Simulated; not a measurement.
# Quasiparticle gap of P (aligned bilayer), part 2 of 2

Wanted: the fundamental gap of P (aligned bilayer) with a many-body correction, and what it costs.

PBE, then G0W0 on it, plane waves, PAW. Known limits of the many-body steps: not at the basis limit; coarse mesh for a sheet.

So far. Step 3 (Bands along the symmetry lines): The gap is indirect, with the least direct gap 0.56 eV higher.

## (4) The quasiparticle correction

Now the one-shot GW correction: screening in the RPA, then the self-energy of the levels asked for. This step takes PAW set soft_1 files.

This step: G0W0 on PBE, plane waves, PAW; PAW set soft_1.

input.yaml reads:

```yaml
crystal:
  lattice:
    - [3.27, 0.0, 0.0]
    - [-1.635, 2.8319030704, 0.0]
    - [0.0, 0.0, 34.8]
  atoms:
    - { symbol: P, position: [0.3333333333, 0.6666666667, 0.4525862069] }
    - { symbol: P, position: [0.6666666667, 0.3333333333, 0.416954023] }
    - { symbol: P, position: [0.6666666667, 0.3333333333, 0.583045977] }
    - { symbol: P, position: [0.0, 0.0, 0.5474137931] }
  periodic: [true, true, false]
kpoints:
  mp_grid: { grid: [6, 6, 1] }
hamiltonian:
  xc: pbe
  pseudopotentials: { kind: paw, paw: { folder: soft_1 } }
scf:
  occupations: { method: fixed }
  convergence: { dr2_threshold: 1.0e-10 }
gw:
  n_empty_bands: 298
  ecut_chi: 72.0
  qp_bands: [v2, c2]
  qp_kpoints: band_edges
  screening: { model: contour_deformation }
```

Launch:

```console
> dft run input.yaml --threads 32 --pin off --max-ram 82944MiB --backend cuda --events-out ev --progress --plain --runs-dir out --devices 1 --max-vram 78GiB
```

Numbers of over 12 decimals in the logs are rounded to 6 here.

Output:

```text
GPUs: using 1 of 1 available (devices: 1).
[...]
GPU FFT provider: cuFFT
GPU libraries: cuBLAS 13.8.1, cuFFT 12.4.0, cuSOLVER 12.3.2
[...]
Crystal: 4 atoms, lattice volume = 322.259 Å³
Basis set: ecut = 420 eV, 6417 PW (Γ)
Bands: 14, of which v1, the nominal top of the filled ones, is band 10 counted from 1 (9 counted from 0)
Symmetry: 12 space group operations
[...]
k-points: 7 of 36
[...]
GPU buffer pool allocated for 138240 grid points (all kernels)
[...]
SCF iter   1: F=—  HF=-3022.729959 eV  |F-HF|=—  |Δ(HF+E_count)|=         —  Δρ=1.90e-2  dr2=8.66e-1  ethr=3.10e-3  ⟨swp⟩=8.0  Hψ=773  notcnv=0  defer=12
[...]
SCF iter  11: F=-3022.530944 eV  HF=-3022.530944 eV  |F-HF|=5.41e-11  |Δ(HF+E_count)|=  5.27e-10  Δρ=1.30e-7  dr2=7.88e-11  ethr=1.00e-12  ⟨swp⟩=11.6  Hψ=899  notcnv=0
SCF 1 converged in 11 iterations: F = -3022.530944 eV  dr2 = 7.88e-11
[...]
NSCF: frozen V_eff on 7 k-points
the band table was solved once the SCF had ended and its energy, with any forces and stress, was formed, with the checks that follow a solve (954 applications of the Hamiltonian). They found nothing against the state; the energy, forces and stress were not computed again (output.eigenvalues in the input reference)
[...]
G₀W₀ screening: q 1/7
[... further progress lines ...]
SCF converged after 11 iterations
Free energy (F): -3022.530944 eV
[...]
Internal energy: -3022.530944 eV  (E = F + TS)
E sigma→0 (E₀):  -3022.530944 eV
Fermi energy:    -5.590435 eV
[...]
--- Band table (eV; the first three rows and the last of 7) ---
  k-point 0: bands = [... 6 lower, -6.2975, -6.2933, -6.2933, -5.7064, -2.3729, -2.3149, -2.3149, -2.2820]
  k-point 1: bands = [... 6 lower, -7.1072, -7.0688, -6.9780, -5.5904, -3.2637, -3.2080, -1.3755, -1.2254]
  k-point 2: bands = [... 6 lower, -8.1146, -8.0669, -6.7973, -6.1809, -4.4360, -3.9762, -2.4349, -1.6048]
  k-point 6: bands = [... 6 lower, -8.0293, -7.9990, -7.9990, -7.8235, -4.0247, -4.0247, -1.3674, -0.6584]
--- G₀W₀: contour deformation, 6 samples at zero and on the imaginary axis and 2 off it, 36 q-points, 298 empty bands' worth ---
  eigenvalues of the whole cell's RPA ε∞ on this k-mesh (on a slab, of 1 + 4πα/V) = 1.2112, 4.2579, 4.2579; static W/v taken at q = 0 is 0.419193
  gw.qp_kpoints: band_edges: 6 of 7 stored k-points solved, in 1 pass; an edge of the gap read off the rows below is read off those points alone
    valence top: of the k-points left out ik 5 came nearest to being solved in a further pass, in band 10 (counted from 1, as in the quasiparticle table): it holds the edge there only if its correction is more favourable than any solved in that band by at least 1.140 eV; those differ by 0.095 eV
    conduction bottom: of the k-points left out ik 5 came nearest to being solved in a further pass, in band 11 (counted from 1, as in the quasiparticle table): it holds the edge there only if its correction is more favourable than any solved in that band by at least 0.872 eV; those differ by 0.303 eV
    ik  band        ε_KS         Σx   Σc(E_QP)       V_xc       Z   E_QP_lin       E_QP  E_QP is
     0     9     -6.2933   -16.7248     1.3777   -15.1030  0.7444    -6.5385    -6.5374  root
     0    10     -5.7064   -14.4842     1.4899   -12.5165  0.7327    -6.1897    -6.1842  root
     0    11     -2.3729    -9.8253    -4.3656   -15.0049  0.7438    -1.5463    -1.5588  root
     0    12     -2.3149    -8.7786    -4.2809   -13.8076  0.7232    -1.5556    -1.5668  root
     1     9     -6.9780   -14.3056     2.0230   -11.7355  0.7077    -7.5379    -7.5249  root
     1    10     -5.5904   -14.8946     1.4286   -13.0216  0.7334    -6.0391    -6.0348  root
     1    11     -3.2637    -8.5606    -3.9210   -13.1538  0.7421    -2.5805    -2.5916  root
     1    12     -3.2080    -8.8433    -3.9481   -13.4759  0.7415    -2.5094    -2.5235  root
     2     9     -6.7973   -15.3848     1.8737   -13.0475  0.7153    -7.2683    -7.2608  root
     2    10     -6.1809   -15.5572     1.4843   -13.6899  0.7263    -6.5678    -6.5639  root
     2    11     -4.4360    -8.1857    -3.5029   -12.2433  0.7551    -3.8754    -3.8812  root
     2    12     -3.9762    -8.2953    -3.5671   -12.4286  0.7504    -3.4022    -3.4100  root
     3     9     -7.9001   -15.2974     2.2165   -12.6199  0.6996    -8.3689    -8.3611  root
     3    10     -7.2201   -15.3436     1.7717   -13.1685  0.7101    -7.6256    -7.6234  root
     3    11     -4.2847    -8.0217    -3.6871   -12.3008  0.7558    -3.6853    -3.6927  root
     3    12     -4.0757    -7.8159    -3.7836   -12.2047  0.7546    -3.4622    -3.4706  root
     4     9     -6.6262   -14.9330     1.8434   -12.5920  0.7123    -7.1284    -7.1237  root
     4    10     -5.7365   -15.6225     1.4674   -13.7526  0.7307    -6.1424    -6.1390  root
     4    11     -2.8783    -8.3429    -3.7621   -12.6783  0.7409    -2.2975    -2.3050  root
     4    12     -2.3572    -8.1551    -3.9441   -12.6941  0.7315    -1.7532    -1.7623  root
     6     9     -7.9990   -16.1077     2.3648   -13.3166  0.7041    -8.4315    -8.4253  root
     6    10     -7.8235   -16.2815     2.3234   -13.5291  0.6914    -8.2541    -8.2525  root
     6    11     -4.0247    -7.3242    -3.4899   -11.3253  0.7489    -3.5081    -3.5135  root
     6    12     -4.0247    -7.3242    -3.4899   -11.3253  0.7489    -3.5081    -3.5135  root
```

Wall time 5.3 s (1 × NVIDIA GB200 (shared by 2 runs) with 32 threads of Arm Neoverse V2, shared host); peak memory 1.5 GiB.

This step gave:

```
bands summed                                 : 308
plane waves in the screening matrix          : 433
q-points in the mesh                         : 36
G0W0 gap on the mesh                         : 2.154 eV
k of the valence top                         : 0, 0.1667, 0
k of the conduction bottom                   : 0, 0.3333, 0
starting gap on the mesh                     : 1.154 eV
Z at the valence top                         : 0.7334
Z at the conduction bottom                   : 0.7551
least direct G0W0 gap on the computed points : 2.683 eV
```

The gap on the mesh goes from 1.15 eV to 2.15 eV, a correction of +1.00 eV. Between the two edge states, bare exchange in place of the xc potential would open the gap by 5.93 eV, and correlation takes back 4.93 eV. The start differs from the 1.11 eV found before because this mesh misses an edge.

Limits: finite bands, cutoff and mesh; coarse mesh for a sheet. v1 is the top filled band, c1 the lowest empty one. Levels before and after the correction, in eV, zero at the valence-band top of each column:

```
           conduction bottom  valence top
Kohn-Sham               1.15         0.00
     G0W0               2.15         0.00
```

```
                    level  occupation  energy (eV)
Kohn-Sham  (0 0.167 0) v2           2       -1.388
Kohn-Sham  (0 0.167 0) v1           2        0.000
Kohn-Sham  (0 0.167 0) c1           0        2.327
Kohn-Sham  (0 0.167 0) c2           0        2.382
Kohn-Sham  (0 0.333 0) v2           2       -1.207
Kohn-Sham  (0 0.333 0) v1           2       -0.591
Kohn-Sham  (0 0.333 0) c1           0        1.154
Kohn-Sham  (0 0.333 0) c2           0        1.614
     G0W0  (0 0.167 0) v2           2       -1.490
     G0W0  (0 0.167 0) v1           2        0.000
     G0W0  (0 0.167 0) c1           0        3.443
     G0W0  (0 0.167 0) c2           0        3.511
     G0W0  (0 0.333 0) v2           2       -1.226
     G0W0  (0 0.333 0) v1           2       -0.529
     G0W0  (0 0.333 0) c1           0        2.154
     G0W0  (0 0.333 0) c2           0        2.625
```

How the two edges are built up, in eV (the quasiparticle level is the starting level plus Σx plus Σc less Vxc):

```
 run               edge  start      Σx     Σc     Vxc     Z     QP
G0W0        valence top  -5.59  -14.89   1.43  -13.02  0.73  -6.03
G0W0  conduction bottom  -4.44   -8.19  -3.50  -12.24  0.76  -3.88
```

The mesh misses an edge: the PBE gap is 1.15 eV on it and 1.11 eV over path and its own mesh together. Taking the shift of +1.00 eV as rigid gives 2.11 eV for the zone.

## (5) Outcome

```
PBE gap                              : 1.11 eV, indirect
G0W0 gap on the mesh                 : 2.15 eV, from k = (0.000, 0.167, 0.000) to k = (0.000, 0.333, 0.000)
G0W0 gap over the zone (rigid shift) : 2.11 eV
GW settings                          : 6×6×1 mesh, 298 empty bands, screening to 72 eV, PAW set soft_1 files
known limits                         : not at the basis limit; coarse mesh for a sheet
```

**Reading.** The correction moves the gap on the mesh from 1.15 eV to 2.15 eV (+1.00 eV): the valence edge shifts by −0.44 eV and the conduction edge by +0.55 eV on the run's own scale; in a sheet such absolute shifts are far from their band limit. Z is 0.73 and 0.76 at the edges, as usual for well-defined quasiparticles. The GW step took 5.3 s, about 2.5 times the 2.1 s of the PBE step. Bands and cutoff are finite, so the gap is not at the basis limit. The miss can reach some tenths of an eV and take either sign; the mesh is an error of its own. The mesh in the plane is coarse for a sheet; gap and any exciton binding can still move on denser ones.

[Paths, hosts, dates, memory and timing lines, banners, echoed tables and standing remarks are left out of the program output.]

[Logs are printed without paths, hosts, clocks, repeated set-up lines and the standing remarks that a program may print on its own settings, such as how far it seeks lower states.]

[Runs of the session that timed out or met a known fault of the program may be left out.]

[Cells called generated may have been cut or substituted from an entry of the Crystallography Open Database or the Materials Project.]

[Hosts, paths, dates, database ids (printed as entryN), source tags and the programs' standing remarks are cut or masked in the printed files.]
